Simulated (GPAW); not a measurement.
# VI3 monolayer in an electric field, part 2 of 2

Aim: the dipole that a field along the normal induces in VI3 monolayer.

GPAW 26.7.0; GPAW, PAW setups; layer in a repeated cell with vacuum, relaxation of atoms and in-plane cell (the session's first sound run).

So far. Step 5 (In a field): The dipole is now -0.131 e Å, against 0.0015 in the run without a field. Step 8 (Field on): The dipole is now 0.131 e Å, against 0.0015 in the run without a field.

### Step 9. In a field

Level of this step: GPAW, PAW setups; slab in vacuum (GPAW).

run.py reads:

```python
import json
import numpy as np
from ase import Atoms
from gpaw import GPAW, PW
from gpaw.external import ConstantElectricField

slab = Atoms(
    ['I', 'I', 'I', 'V', 'V', 'I', 'I', 'I'],
    positions=[
        [4.49674, 0.00000, 8.00000],
        [-2.24837, 3.89429, 8.00000],
        [1.31880, 2.28421, 8.00000],
        [0.00000, 4.11901, 9.59201],
        [3.56717, 2.05950, 9.59201],
        [2.63759, 0.00000, 11.18403],
        [-1.31880, 2.28421, 11.18403],
        [2.24837, 3.89429, 11.18403]],
    cell=[[7.13433, 0.0, 0.0], [-3.56716, 6.17851, 0.0], [0.0, 0.0, 19.184]],
    pbc=[True, True, False],
    magmoms=[0.0, 0.0, 0.0, 1.0, 1.0, 0.0, 0.0, 0.0])

slab.calc = GPAW(mode=PW(400), xc='PBE', kpts={'size': (6, 6, 1), 'gamma': True},
                 occupations={'name': 'fermi-dirac', 'width': 0.05}, nbands='160%',
                 convergence={'density': 1e-05}, maxiter=200,
                 poissonsolver={'dipolelayer': 'xy'},
                 external=ConstantElectricField(0.2, [0, 0, 1]),
                 symmetry={'tolerance': 1e-3}, txt='slab.txt')
result = {}
energy = slab.get_potential_energy()
fermi = slab.calc.get_fermi_level()
v = slab.calc.get_electrostatic_potential().mean((0, 1)) - fermi
n = slab.calc.get_pseudo_density().mean((0, 1))
L = slab.cell[2, 2]
z = np.arange(len(v)) * L / len(v)
low, high = slab.positions[:, 2].min(), slab.positions[:, 2].max()
below, above = np.interp([low - 5.8, high + 5.8], z, v)
slopes = [np.interp(x, z, np.gradient(v, z)) for x in (low - 5.8, high + 5.8)]
eps = np.array([[slab.calc.get_eigenvalues(k, s) for k in range(len(slab.calc.get_ibz_k_points()))]
                for s in range(slab.calc.get_number_of_spins())]) - fermi
top, bottom = eps[eps < 0].max(), eps[eps > 0].min()
dipole = slab.get_dipole_moment()[2]
print(f'energy {energy:.4f} eV, Fermi level {fermi:.4f} eV, dipole {dipole:.5f} e A')
print(f'potential 5.8 A off the faces, from the Fermi level: lower {below:.4f} eV, upper {above:.4f} eV')
print(f'slope of the potential there: lower {slopes[0]:.5f}, upper {slopes[1]:.5f} eV/A')
print(f'nearest levels on the mesh: {top:.4f} and {bottom:.4f} eV')
print('magnetic moment', round(slab.get_magnetic_moment(), 3))
result.update(energy=energy, fermi=fermi, dipole=dipole, below=below, above=above, slopes=slopes, edges=[top, bottom],
              z=z.tolist(), v=v.tolist(), n=n.tolist(), positions=slab.positions.tolist(),
              forces=slab.get_forces(apply_constraint=False).tolist(), moments=slab.get_magnetic_moments().tolist())
json.dump(result, open('result.json', 'w'))
```

The run is started by

```bash
$ OMP_NUM_THREADS=1 OPENBLAS_NUM_THREADS=1 python run.py
```

Log:

```text
energy -29.9953 eV, Fermi level -2.3292 eV, dipole 0.26175 e A
potential 5.8 A off the faces, from the Fermi level: lower 5.8604 eV, upper 4.7859 eV
slope of the potential there: lower -0.00005, upper 0.00003 eV/A
nearest levels on the mesh: -0.0316 and 0.0258 eV
magnetic moment 4.0
```

Run time: 21 min. Hardware: 1 thread of Arm Neoverse V2, shared host; peak memory 1.1 GiB.

Electrostatic potential energy of an electron (without an applied field's), less the Fermi level, planar mean against z:

| z (Å) | electrostatic potential energy of an electron (without an applied field's), less the Fermi level, planar mean (eV) |
| --- | --- |
| 0.0 | 5.32 |
| 0.5 | 5.86 |
| 1.0 | 5.86 |
| 1.5 | 5.86 |
| 2.0 | 5.86 |
| 2.5 | 5.86 |
| 3.0 | 5.86 |
| 3.5 | 5.86 |
| 4.0 | 5.86 |
| 4.5 | 5.86 |
| 5.0 | 5.85 |
| 5.5 | 5.82 |
| 6.0 | 5.70 |
| 6.5 | 5.18 |
| 7.0 | 2.98 |
| 7.5 | -4.75 |
| 8.0 | -14.1 |
| 8.5 | -5.94 |
| 9.0 | -1.08 |
| 9.5 | -3.19 |
| 10.0 | -1.74 |
| 10.5 | -3.24 |
| 11.0 | -13.1 |
| 11.5 | -10.0 |
| 12.0 | 0.190 |
| 12.5 | 3.71 |
| 13.0 | 4.55 |
| 13.5 | 4.73 |
| 14.0 | 4.77 |
| 14.5 | 4.78 |
| 15.0 | 4.79 |
| 15.5 | 4.79 |
| 16.0 | 4.79 |
| 16.5 | 4.79 |
| 17.0 | 4.79 |
| 17.5 | 4.79 |
| 18.0 | 4.79 |
| 18.5 | 4.79 |
| 19.0 | 5.04 |

The dipole is now 0.262 e Å, against 0.0015 in the run without a field.

### Step 10. In a field

Edit run.py of step 9 so:

```diff
@@ -25,3 +25,3 @@
                  poissonsolver={'dipolelayer': 'xy'},
-                 external=ConstantElectricField(0.2, [0, 0, 1]),
+                 external=ConstantElectricField(0.3, [0, 0, 1]),
                  symmetry={'tolerance': 1e-3}, txt='slab.txt')
```

Log:

```text
energy -30.0280 eV, Fermi level -2.3309 eV, dipole 0.39272 e A
potential 5.8 A off the faces, from the Fermi level: lower 6.1321 eV, upper 4.5199 eV
slope of the potential there: lower -0.00006, upper 0.00003 eV/A
nearest levels on the mesh: -0.0313 and 0.0255 eV
magnetic moment 4.0
```

Run time: 22 min. Hardware: 1 thread; peak memory 1.1 GiB.

The electrostatic potential energy of an electron (without an applied field's), less the Fermi level, planar mean by z:

| z (Å) | electrostatic potential energy of an electron (without an applied field's), less the Fermi level, planar mean (eV) |
| --- | --- |
| 0 | 5.33 |
| 1 | 6.13 |
| 2 | 6.13 |
| 3 | 6.13 |
| 4 | 6.13 |
| 5 | 6.12 |
| 6 | 5.96 |
| 7 | 3.21 |
| 8 | -14.0 |
| 9 | -1.03 |
| 10 | -1.78 |
| 11 | -13.2 |
| 12 | -0.0278 |
| 13 | 4.29 |
| 14 | 4.51 |
| 15 | 4.52 |
| 16 | 4.52 |
| 17 | 4.52 |
| 18 | 4.52 |
| 19 | 4.90 |

The dipole is now 0.393 e Å, against 0.0015 in the run without a field.

### Step 11. The series

The members are put on one axis.

This step: induced dipole against applied field (GPAW 26.7.0).

The dipole along the normal by field:

| field (V/Å) | dipole along the normal (e·Å) |
| --- | --- |
| -0.200 | -0.262 |
| -0.100 | -0.131 |
| -0.050 | -0.0654 |
| 0.000 | 0.00149 |
| 0.050 | 0.0654 |
| 0.100 | 0.131 |
| 0.200 | 0.262 |
| 0.300 | 0.393 |

### Step 12. A changed run

One more run, with changed settings.

This step: GPAW, PAW setups; slab in vacuum (GPAW 26.7.0).

Edit run.py of step 10 so:

```diff
@@ -4,3 +4,2 @@
 from gpaw import GPAW, PW
-from gpaw.external import ConstantElectricField
 
@@ -21,7 +20,6 @@
 
-slab.calc = GPAW(mode=PW(400), xc='PBE', kpts={'size': (6, 6, 1), 'gamma': True},
+slab.calc = GPAW(mode=PW(60), xc='PBE', kpts={'size': (6, 6, 1), 'gamma': True},
                  occupations={'name': 'fermi-dirac', 'width': 0.05}, nbands='160%',
-                 convergence={'density': 1e-05}, maxiter=200,
+                 convergence={'density': 1e-05}, maxiter=75,
                  poissonsolver={'dipolelayer': 'xy'},
-                 external=ConstantElectricField(0.3, [0, 0, 1]),
                  symmetry={'tolerance': 1e-3}, txt='slab.txt')
```

Log:

```text
energy 268.6539 eV, Fermi level -0.3830 eV, dipole 0.00154 e A
potential 5.8 A off the faces, from the Fermi level: lower 4.3486 eV, upper 4.3444 eV
slope of the potential there: lower -0.08295, upper 0.08295 eV/A
nearest levels on the mesh: -0.9044 and 0.8438 eV
magnetic moment 0.0
```

It took 24 s on 1 thread; peak memory 0.16 GiB.

The run finished. A setting was moved off its sound value on purpose, so it serves as a test and not as the result.

The fault put into the input: a cutoff far too low (ecut = 60).

Side by side:

| quantity | this run | sound run | difference |
| --- | --- | --- | --- |
| sum of the site moments (μB) | -7.206e-6 | 3.5203 | -3.52 |

The two runs differ clearly in the sum of the site moments: -7.2e-6 μB against 3.52 μB.

### Step 13. What came out

- work function, both faces: 5.32 eV
- dipole along the normal: 0.0015 e Å, near the numerical noise
- induced dipole per field: 1.31 e Å per V/Å
- out-of-plane polarisability per area, α/(ε0 A): 5.37 Å

In words: The field induces 1.31 e Å per V/Å, a polarisable thickness α/(ε0 A) of 5.37 Å beside 3.18 Å between the outermost nuclei. A perfect conductor would give the distance between its two image planes; a dielectric of thickness t gives t(1 - 1/ε). The induced dipole is linear in the field over this range. The small printed dipole stands for a step of -6.1 meV from the lower to the upper face, and the probes find -4.0 meV; values this small are near the numerical noise of both. One magnetic start was tried; another order may lie lower. The layer's cell and atoms come from the relaxation; spin-orbit coupling and temperature are left out.

[Logs are printed without paths, hosts, clocks, repeated set-up lines and the standing remarks that a program may print on its own settings, such as how far it seeks lower states.]

[Hosts, paths, dates, database ids (printed as entryN), source tags and the programs' standing remarks are cut or masked in the printed files.]
